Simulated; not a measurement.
# 1T-MnSeTe bilayer (AA) in a perpendicular field

Aim: how the 1T-MnSeTe bilayer (AA) screens a field along its normal, and what the field does to its bands. A positive field points along +c.

Calculated with an electronic-structure code; plane-wave DFT, r2SCAN-D4, built-in PAW.

In doubt: warnings of the run leave room for a lower electronic state, so energies may not be the lowest and differences between runs may mislead.

**1. The starting structure**

The cell holds 6 atoms: 2 Te, 2 Mn and 2 Se. Its edges and angles: a = 3.637 Å, b = 3.637 Å, c = 49.041 Å, α = 90.0°, β = 90.0°, γ = 120.0°. Regions: layer 1: 1T-MnSeTe, 3 atoms (1 Te, 1 Mn and 1 Se); layer 2: 1T-MnSeTe, 3 atoms (1 Te, 1 Mn and 1 Se). Vacuum lies along c.

**2. Relaxing the slab**

The starting cell is a guess, so the in-plane lattice and the atoms are relaxed first, with the slab cut off from its images along the normal.

Input file input.yaml:

```yaml
crystal:
  lattice:
    - [3.6372765, 0.0, 0.0]
    - [-1.81863825, 3.1499738496, 0.0]
    - [0.0, 0.0, 49.0405146639]
  atoms:
    - { symbol: Te, position: [0.6666666667, 0.3333333333, 0.4078260625] }
    - { symbol: Mn, position: [0.0, 0.0, 0.4408188773], spin: 4.0 }
    - { symbol: Se, position: [0.3333333333, 0.6666666667, 0.467373915] }
    - { symbol: Te, position: [0.6666666667, 0.3333333333, 0.532626085] }
    - { symbol: Mn, position: [0.0, 0.0, 0.5656188998], spin: -4.0 }
    - { symbol: Se, position: [0.3333333333, 0.6666666667, 0.5921739375] }
  periodic: [true, true, false]
magnetization:
  spin_polarized: true
kpoints:
  mp_grid: { grid: [12, 12, 1] }
hamiltonian:
  xc: r2scan
  dispersion: d4
scf:
  occupations: { method: fermi_dirac, width: 0.05 }
  convergence: { dr2_threshold: 1.0e-09 }
relax:
  f_tol: 0.004
  max_steps: 90
  cell: {}
output:
  write_potential: true
  write_density: true
  volumetric_format: npy
```

On the command line:

```console
dft run input.yaml --threads 4 --pin off --max-ram 12288MiB --backend cpu --events-out ev --progress --plain --runs-dir out
```

Numbers of over 12 decimals in the logs are rounded to 6 here.

Log:

```text
Warning: relax.cell: scf.convergence.dr2_threshold = 1e-9 eV is looser than the 1.65498432178e-10 eV advised for a relaxation that steers and ends on the stress (1e-10 eV for each atom of the cell: 6, times the square of relax.cell.stress_2d_tol = 0.05 N/m over 19.0 Å (the atoms' height at the walk's start and 5 Å past either face), 2.626e-2 GPa, over a crystal's default 0.05). What an SCF threshold leaves in a stress goes as its square root, and in the free energy as the threshold itself, and one threshold admits the most on a small cell: [figures from the program's tests cut] Set scf.convergence.dr2_threshold to 1.65498432178e-10 eV or tighter. [rest of the remark cut]
Engine: dft, x86_64-unknown-linux-gnu
Pseudopotentials: kind: paw
Pseudopotential: Te, paw, valence charge 16, recommended cutoff 500 eV (meta_gga), Te.paw
Pseudopotential: Mn, paw, valence charge 15, recommended cutoff 500 eV (meta_gga), Mn.paw
Pseudopotential: Se, paw, valence charge 16, recommended cutoff 500 eV (meta_gga), Se.paw
Functional definition: r2SCAN
  parameter k0 = 0.174
  parameter k1 = 0.065
  parameter a1 = 4.9479
  exchange = r2scan_x(k0 = k0, k1 = k1, a1 = a1)
  correlation = r2scan_c
Crystal: 6 atoms, lattice volume = 561.873 Å³
Basis set: ecut = 500 eV, 14411 PW (Γ), exchange–correlation on 108×108×1440 points (64 copies of the dense FFT grid, shifted against one another)
Bands: 62, of which v1, the nominal top of the filled ones, is band 47 counted from 1 (46 counted from 0)
Symmetry: 6 space group operations
Space group: P3m1 (ITA 156), of the structure as read, at distance tolerance 8.3e-5 Å
Magnetic group: BNS 156.49 (UNI 1279), of the structure as read, at distance tolerance 8.3e-5 Å
k-points: 19 of 144 (time reversal used)
Non-local potential: Te, projectors of the file, l = 0: 2, l = 1: 2, l = 2: 2, l = 3: 2
Non-local potential: Mn, projectors of the file, l = 0: 3, l = 1: 2, l = 2: 3, l = 3: 1
Non-local potential: Se, projectors of the file, l = 0: 2, l = 1: 2, l = 2: 3, l = 3: 1
PAW form: soft (Blöchl's): semilocal exchange-correlation on the pseudo side does not see the compensation charge
PAW frozen core: Te, regenerated for the run's functional (the file was generated under x = pbe(κ = 0.804, μ = 0.219515), c = pbe(β = 0.066725))
PAW frozen core: Mn, regenerated for the run's functional (the file was generated under x = pbe(κ = 0.804, μ = 0.219515), c = pbe(β = 0.066725))
PAW frozen core: Se, regenerated for the run's functional (the file was generated under x = pbe(κ = 0.804, μ = 0.219515), c = pbe(β = 0.066725))
PAW one-centre angular grid: Te, 590 points (default); XC on 160 Gauss nodes
PAW one-centre angular grid: Mn, 590 points (default); XC on 160 Gauss nodes
PAW one-centre angular grid: Se, 590 points (default); XC on 160 Gauss nodes
Initial density: superposition of atomic densities (neutral atoms: chi_scale 0, normalization atom)
Starting moments: Σ|m| = 8 μB on 2 of 6 sites
Starting magnetic order: compensated ferrimagnet; no operation exchanges its spin sublattices
Initial wavefunctions: pseudopotential atomic-orbital guess
Functional: x = r2scan, c = r2scan; τ floored in thin density (d = 2e-4 eV/Å³)
SCF iter   1: F=—  HF=-32756.762740 eV  |F-HF|=—  |Δ(HF+E_count)|=         —  Δρ=9.56e-3 (↑9.49e-3 ↓9.56e-3)  dr2=3.40e0  dr2_τ=1.70e-2  dr2_m=1.97e-1  M=0.014 μB ∫|m|=8.492 μB  β_m=0.30  ethr=3.10e-3  ⟨swp⟩=14.4  Hψ=14656  notcnv=0  defer=77
Mixer restart at iter 1: flushing history
preconditioner: auto → LDOS  [metal: Δε(μ)=0.032 eV  Ē_g=9.852 eV  σ=0.050 eV  W_gap=0.16  n_scr=60 (ndim 8)  ℏωp=9.7 eV  f_vac=0.736  D(μ)=2.26/eV (n_scr^D=12)]
spin=Collinear: LDOS preconditioning applied to the charge; magnetization (m = ρ↑ − ρ↓) channel mixes plain (no charge-response kernel on spin).
SCF iter   2: F=—  HF=-32757.138155 eV  |F-HF|=—  |Δ(HF+E_count)|=   3.75e-1  Δρ=6.91e-3 (↑6.80e-3 ↓6.91e-3)  dr2=1.33e0  dr2_τ=3.62e-3  dr2_m=1.22e-1  M=0.035 μB ∫|m|=8.502 μB  β_m=0.30  ethr=3.10e-3  ⟨swp⟩=2.6  Hψ=3632  notcnv=0  defer=304  κ⁻¹=1.0e0(r=1)
SCF iter   3: F=—  HF=-32757.505376 eV  |F-HF|=—  |Δ(HF+E_count)|=   3.67e-1  Δρ=2.80e-3 (↑2.78e-3 ↓2.80e-3)  dr2=8.79e-2  dr2_τ=1.28e-3  dr2_m=2.88e-2  M=0.058 μB ∫|m|=8.422 μB  β_m=0.37  ethr=1.42e-3  ⟨swp⟩=3.3  Hψ=3531  notcnv=0  defer=304  κ⁻¹=5.5e-2(r=2)
SCF iter   4: F=—  HF=-32757.612930 eV  |F-HF|=—  |Δ(HF+E_count)|=         —  Δρ=2.48e-3 (↑2.36e-3 ↓2.48e-3)  dr2=1.98e-2  dr2_τ=5.44e-4  dr2_m=2.80e-2  M=0.082 μB ∫|m|=8.217 μB  β_m=0.35  ethr=9.35e-5  ⟨swp⟩=3.2  Hψ=4727  notcnv=0  defer=304  κ⁻¹=5.5e-2(r=2)
SCF iter   5: F=—  HF=-32757.619872 eV  |F-HF|=—  |Δ(HF+E_count)|=   6.94e-3  Δρ=2.03e-3 (↑1.96e-3 ↓2.03e-3)  dr2=1.14e-2  dr2_τ=3.90e-4  dr2_m=1.92e-2  M=0.079 μB ∫|m|=8.180 μB  β_m=1.00  ethr=2.11e-5  ⟨swp⟩=2.0  Hψ=3703  notcnv=0  defer=304  κ⁻¹=1.4e-3(r=3)
SCF iter   6: F=—  HF=-32757.641960 eV  |F-HF|=—  |Δ(HF+E_count)|=   2.21e-2  Δρ=3.81e-4 (↑3.81e-4 ↓2.98e-4)  dr2=2.17e-3  dr2_τ=2.57e-5  dr2_m=9.11e-5  M=0.071 μB ∫|m|=8.035 μB  β_m=1.00  ethr=1.21e-5  ⟨swp⟩=3.0  Hψ=5029  notcnv=0  defer=304  κ⁻¹=3.7e-4(r=4)
SCF iter   7: F=—  HF=-32757.645286 eV  |F-HF|=—  |Δ(HF+E_count)|=   3.33e-3  Δρ=2.21e-4 (↑2.21e-4 ↓2.03e-4)  dr2=8.05e-4  dr2_τ=6.88e-6  dr2_m=4.58e-5  M=0.072 μB ∫|m|=8.018 μB  β_m=1.00  ethr=2.31e-6  ⟨swp⟩=3.1  Hψ=4307  notcnv=0  defer=304  κ⁻¹=1.5e-4(r=5)
SCF iter   8: F=—  HF=-32757.648111 eV  |F-HF|=—  |Δ(HF+E_count)|=   2.83e-3  Δρ=6.93e-5 (↑6.70e-5 ↓6.93e-5)  dr2=7.94e-5  dr2_τ=7.10e-7  dr2_m=7.46e-6  M=0.076 μB ∫|m|=7.986 μB  β_m=1.00  ethr=8.57e-7  ⟨swp⟩=3.0  Hψ=4851  notcnv=0  defer=304  κ⁻¹=1.8e-5(r=6)
SCF iter   9: F=—  HF=-32757.648272 eV  |F-HF|=—  |Δ(HF+E_count)|=   1.61e-4  Δρ=3.90e-5 (↑3.28e-5 ↓3.90e-5)  dr2=1.28e-5  dr2_τ=2.09e-7  dr2_m=2.36e-6  M=0.077 μB ∫|m|=7.987 μB  β_m=1.00  ethr=8.45e-8  ⟨swp⟩=3.0  Hψ=4855  notcnv=0  defer=304  κ⁻¹=7.7e-6(r=7)
SCF iter  10: F=—  HF=-32757.648390 eV  |F-HF|=—  |Δ(HF+E_count)|=   1.18e-4  Δρ=1.69e-5 (↑1.49e-5 ↓1.69e-5)  dr2=3.78e-6  dr2_τ=4.55e-8  dr2_m=2.87e-7  M=0.078 μB ∫|m|=7.985 μB  β_m=1.00  ethr=1.36e-8  ⟨swp⟩=3.0  Hψ=4843  notcnv=0  defer=304  κ⁻¹=6.3e-7(r=8)
SCF iter  11: F=—  HF=-32757.648450 eV  |F-HF|=—  |Δ(HF+E_count)|=   6.01e-5  Δρ=5.94e-6 (↑5.93e-6 ↓5.94e-6)  dr2=3.59e-7  dr2_τ=8.69e-9  dr2_m=3.11e-8  M=0.078 μB ∫|m|=7.982 μB  β_m=1.00  ethr=4.02e-9  ⟨swp⟩=3.0  Hψ=5008  notcnv=0  defer=304  κ⁻¹=3.3e-7(r=8)
[...]
SCF iter   8: F=—  HF=-32757.687277 eV  |F-HF|=—  |Δ(HF+E_count)|=   1.16e-7  Δρ=2.29e-7 (↑2.29e-7 ↓2.03e-7)  dr2=2.07e-9  dr2_τ=2.07e-11  dr2_m=7.53e-11  M=0.087 μB ∫|m|=8.316 μB  β_m=1.00  ethr=9.59e-12  ⟨swp⟩=3.1  Hψ=3881  notcnv=0  defer=13  κ⁻¹=2.2e-6(r=7)
SCF iter   9: F=—  HF=-32757.687277 eV  |F-HF|=—  |Δ(HF+E_count)|=   4.36e-9  Δρ=9.92e-8 (↑9.92e-8 ↓9.49e-8)  dr2=3.29e-10  dr2_τ=4.61e-12  dr2_m=1.18e-11  M=0.087 μB ∫|m|=8.316 μB  β_m=1.00  ethr=2.21e-12  ⟨swp⟩=3.0  Hψ=3988  notcnv=0  defer=13  κ⁻¹=5.9e-7(r=8)
SCF iter  10: F=—  HF=-32757.687277 eV  |F-HF|=—  |Δ(HF+E_count)|=   1.06e-9  Δρ=6.30e-8 (↑5.94e-8 ↓6.30e-8)  dr2=3.24e-11  dr2_τ=2.20e-12  dr2_m=1.35e-12  M=0.087 μB ∫|m|=8.316 μB  β_m=1.00  ethr=1.00e-12  ⟨swp⟩=2.2  Hψ=3147  notcnv=0  defer=13  κ⁻¹=1.6e-6(r=8)
iter 11 met the thresholds in force, and the SCF goes on: an eigenvalue changes by 6.65 meV, over its tolerance of 1.10 meV (output.eigenvalues, Limitations)
SCF iter  11: F=-32757.687277 eV  HF=-32757.687277 eV  |F-HF|=1.20e-9  |Δ(HF+E_count)|=   3.77e-9  Δρ=1.11e-7 (↑9.45e-8 ↓1.11e-7)  dr2=3.18e-10  dr2_τ=1.05e-12  dr2_m=1.53e-12  M=0.087 μB ∫|m|=8.316 μB  β_m=1.00  ethr=1.00e-12  ⟨swp⟩=15.5  Hψ=15991  notcnv=0  κ⁻¹=7.4e-7(r=8)
iter 12 met the thresholds in force, and the SCF goes on: an eigenvalue changes by 5.59 meV, over its tolerance of 1.06 meV (output.eigenvalues, Limitations)
SCF iter  12: F=-32757.687277 eV  HF=-32757.687277 eV  |F-HF|=4.15e-10  |Δ(HF+E_count)|=  3.78e-10  Δρ=5.39e-8 (↑4.99e-8 ↓5.39e-8)  dr2=9.70e-11  dr2_τ=1.95e-13  dr2_m=1.90e-13  M=0.087 μB ∫|m|=8.316 μB  β_m=1.00  ethr=1.00e-12  ⟨swp⟩=9.0  Hψ=12150  notcnv=0
Mixer restart at iter 12: flushing history
SCF iter  13: F=-32757.687277 eV  HF=-32757.687277 eV  |F-HF|=1.67e-10  |Δ(HF+E_count)|=  7.13e-10  Δρ=9.36e-8 (↑9.36e-8 ↓7.90e-8)  dr2=4.22e-10  dr2_τ=5.94e-13  dr2_m=7.85e-13  M=0.087 μB ∫|m|=8.316 μB  ethr=1.00e-12  ⟨swp⟩=9.1  Hψ=12127  notcnv=0
SCF 7 converged in 13 iterations: F = -32757.687277 eV  dr2 = 4.22e-10
relax step   7: F+E_penalty+E_count = -32757.68727713 eV  Δ(F+E_penalty+E_count) = -7.957e-4 eV  max|allowed force component| = 1.431e-3 eV/Å  Δτ_max = 0.0000 Å  P = +0.006 N/m  Ω = 574.519 Å³  fix = [c, alpha, beta]  reactions: c +0.000 N/m  stress off target by 5.79e-3 N/m on what of the cell is left free  SCF on the basis re-selected at this cell (its energy is not comparable with the rows above)  (13 SCF iters)
basis re-selected at this cell: Δ(F+E_penalty+E_count) = -7.957e-4 eV, ΔP = +0.007 N/m vs the last step (what re-selecting the basis moved, of the pressure what is left beyond the Pulay correction that the steps carried, after the strain that the cell walked since its last selection, with what the two solves' SCF thresholds leave and, on support functions, any second-order correction that the steps lacked; it is no m [...]
WARN: The output density's exchange-correlation potential varies sharply where the density is thin. Do not read a vacuum level from v_tot or v_xc, or from such a field of the output density. On a cell that repeats whose density bears no net charge and no dipole along the vacuum's axis use v_es (v_loc + v_h of the components); under efield.dipole_correction with no amplitude use v_es + v_field, which holds any externa [...]
WARN: an SCF from ferromagnetic starting moments (0.00, -4.00, 0.00, 0.00, -4.00, 0.00 Bohr magnetons, atom by atom) was not made, by what the run has read of turns of its moments that order reads lower: the deck asks for what bars it, or types moments that do (magnetization.spin_polarized, in the input reference, names some of the keys), or the run goes by scf.lower_state_search: light, the default, which as a rule tries one only behind a close that has lost an order of both signs, or on which an open d or half-filled 4f shell of a PAW file has lost a moment that was set nearer to Hund's than to what is left; [rest of the remark cut]
SCF converged after 13 iterations
Stability not checked: this state was not tested for a lower state beside it, because the mixer in use, unlike msr1, does not test its closes by its own steps (another_mixer; see scf.mixing.algorithm and scf.lower_state_search)
an eigenvalue changed by more than its tolerance at an iteration that met the thresholds in force, so the SCF went on 2 times, its first undamped step at iteration 12: the last check found none over its tolerance
Magnetization: 0.0873 μB (47.0436 up, 46.9564 down)
Absolute magnetization: 8.3061 μB (∫|ρ↑−ρ↓|, with the PAW one-centre terms)
Spin contamination: 3.6970 ħ² per cell (⟨S²⟩ above its minimum at these occupations)
Per-site moments (μB) at R_I (Å): [(-0.203964, 1.112036), (3.410689, 1.028812), (-0.106616, 1.028812), (0.202729, 1.107060), (-3.357029, 1.029102), (0.120874, 1.029102)]
Free energy (F): -32757.687277 eV
Harris-Foulkes:  -32757.687277 eV  (|F-HF|=1.67e-10)
Internal energy: -32757.670380 eV  (E = F + TS)
E sigma→0 (E₀):  -32757.678828 eV
Entropy (-TS):   -0.016897 eV (-2.816 meV/atom)
Fermi energy:    -5.111238 eV
--- Per-component energies (eV) ---
  E_band       = -3334.521008
  E_kinetic    = 1200.789581
  E_local      = -583846.843220  (includes V_loc(G=0)·N_el)
  E_nonlocal   = -1317.268175
  E_hartree    = 291170.983800
  E_xc         = -644.285421
  E_vxc        = -754.413399  (∫ρ·V_xc dr)
  E_paw        = -15848.188086  (= ΣΔE_a)
  E_vpaw       = -1004.692251  (= ΣTr[D̂ρ^β])
  E_aug_tail   = -0.000501  (compensation charges beyond the density's cutoff)
  E_vtau       = 45.937020  (kinetic-family band-sum trace: ∫τ·v_τ [+ j·A + Jᵃ·Aᵃ] dr)
  E_ewald      = 276531.408302
  E_disp       = -0.740743  (pairwise vdW)
  E_core_change = -3.525916  (= ΣΔE_core)
  E_smearing   = -0.016897  (= −TS)
  E_closure    = -0.000000  (closes the sum)
  Σ components = -32757.687277   (vs F -32757.687277, Δ=0.00e0)
--- Forces (eV/Å), atoms counted from 1 ---
  atom   1  Te     0.00000000     0.00000000     0.00076147
  atom   2  Mn    -0.00000000    -0.00000000    -0.00141155
  atom   3  Se    -0.00000000    -0.00000000     0.00142899
  atom   4  Te     0.00000000     0.00000000     0.00064349
  atom   5  Mn    -0.00000000    -0.00000000    -0.00029072
  atom   6  Se    -0.00000000    -0.00000000    -0.00114309
  max |Σ_I F_I| component: 1.14e-5 eV/Å
--- 2D stress c σ (N/m, compression-positive) ---
        0.005786      -0.000000      -0.000000
        0.000000       0.005786      -0.000000
       -0.000000      -0.000000       0.000000
  P = ½ c Tr σ = 0.0058 N/m
--- Band table (eV; the first three rows and the last of 38) ---
  k-point 0 ↑: bands = [... 43 lower, -4.8425, -4.8425, -4.7385, -4.7385, -4.2035, -4.2035, -3.5462, -3.1777, ... 11 higher]
  k-point 1 ↑: bands = [... 43 lower, -5.4743, -5.1434, -5.1127, -4.9241, -4.0938, -3.8898, -3.7062, -3.3923, ... 11 higher]
  k-point 2 ↑: bands = [... 43 lower, -6.2045, -5.6669, -5.4049, -5.2741, -4.5955, -4.1115, -3.5353, -3.4488, ... 11 higher]
  k-point 18 ↓: bands = [... 43 lower, -7.6156, -7.5770, -7.3993, -7.2278, -5.0914, -4.3790, -3.6722, -3.4952, ... 11 higher]
  the weakly bound empty levels are not read free of the cell's end (no_gap_told)
--- Relaxed structure (6 steps of the walk, 6 accepted, 1 SCFs on fresh bases) ---
  F+E_penalty+E_count = -32757.68727713 eV   max|allowed force component| = 1.431e-3 eV/Å   (the final SCF, on the basis selected at the relaxed cell)
  cell:  # Å, volume = 574.5185 Å³
    - [3.677979, 0, 0]
    - [-1.838989, 3.185223, 0]
    - [0, 0, 49.0405146639]
  atoms:
    - { symbol: Te, position: [0.666667, 0.333333, 0.406042] }
    - { symbol: Mn, position: [-4.54339985434708e-19, 0, 0.439908] }
    - { symbol: Se, position: [0.333333, 0.666667, 0.466584] }
    - { symbol: Te, position: [0.666667, 0.333333, 0.533423] }
    - { symbol: Mn, position: [6.338495144847926e-19, 0, 0.566889] }
    - { symbol: Se, position: [0.333333, 0.666667, 0.593592] }
```

The job ended after 8.1 min (4 threads of Intel Xeon Platinum 8375C at 2.90GHz (Ice Lake), shared host; peak memory 3 GiB; 32 min of CPU time).

Relaxation path:

```csv
step,energy less that of the first step (eV),largest force component (eV/Å),volume (Å³)
1,0.0000,0.4451,561.87
2,-0.0290,0.2711,571.50
3,-0.0374,0.0473,571.62
4,-0.0379,0.0214,572.62
5,-0.0380,0.0227,574.48
6,-0.0380,0.0014,574.52
7*,-0.0388,0.0014,574.52
```

Relaxation steps marked * repeat the geometry before them on a plane-wave basis chosen anew for their cell, so energy and pressure can jump there.

The run keeps the 6 symmetry operations that it works with, so distortions that break them were not tested.

```
cell as run  before  after  change
      a (Å)   3.637  3.678  +1.1 %
      b (Å)   3.637  3.678  +1.1 %
```

The atoms that moved most (Å, along periodic axes as changes of fractional coordinates times the final cell, across vacuum about the mean position):

```csv
atom,dx,dy,dz,length
Te1,0.000,0.000,-0.088,0.088
Se6,0.000,0.000,0.070,0.070
Mn5,0.000,0.000,0.062,0.062
Mn2,0.000,0.000,-0.045,0.045
Te4,0.000,0.000,0.039,0.039
Se3,0.000,0.000,-0.039,0.039
```

The relaxed structure:

```xyz
6
Lattice="3.6780 0.0000 0.0000 -1.8390 3.1852 0.0000 0.0000 0.0000 49.0405" Properties=species:S:1:pos:R:3
Te    1.8390    1.0617   19.9125
Mn    0.0000    0.0000   21.5733
Se    0.0000    2.1235   22.8815
Te    1.8390    1.0617   26.1593
Mn    0.0000    0.0000   27.8005
Se    0.0000    2.1235   29.1100
```

This step gave:

```
energy at zero smearing : -32757.6788 eV
total moment            : 0.08728 μB
site moments            : -0.2040, 3.411, -0.1066, 0.2027, -3.357, 0.1209 μB
```

Site moment by atom:

```csv
atom,site moment (μB)
Te1,-0.20
Mn2,3.41
Se3,-0.11
Te4,0.20
Mn5,-3.36
Se6,0.12
```

The lattice constant a goes from 3.637 to 3.678 Å.

(Part 1 of 3 ends here.)

[Logs are printed without paths, hosts, clocks, repeated set-up lines and the standing remarks that a program may print on its own settings, such as how far it seeks lower states.]

[Hosts, paths, dates, database ids (printed as entryN), source tags and the programs' standing remarks are cut or masked in the printed files.]

[Maps of the electrostatic potential energy from the program leave out the sawtooth potential of an applied field or a dipole correction, so their vacuum need not be flat; planar profiles and work functions include it.]
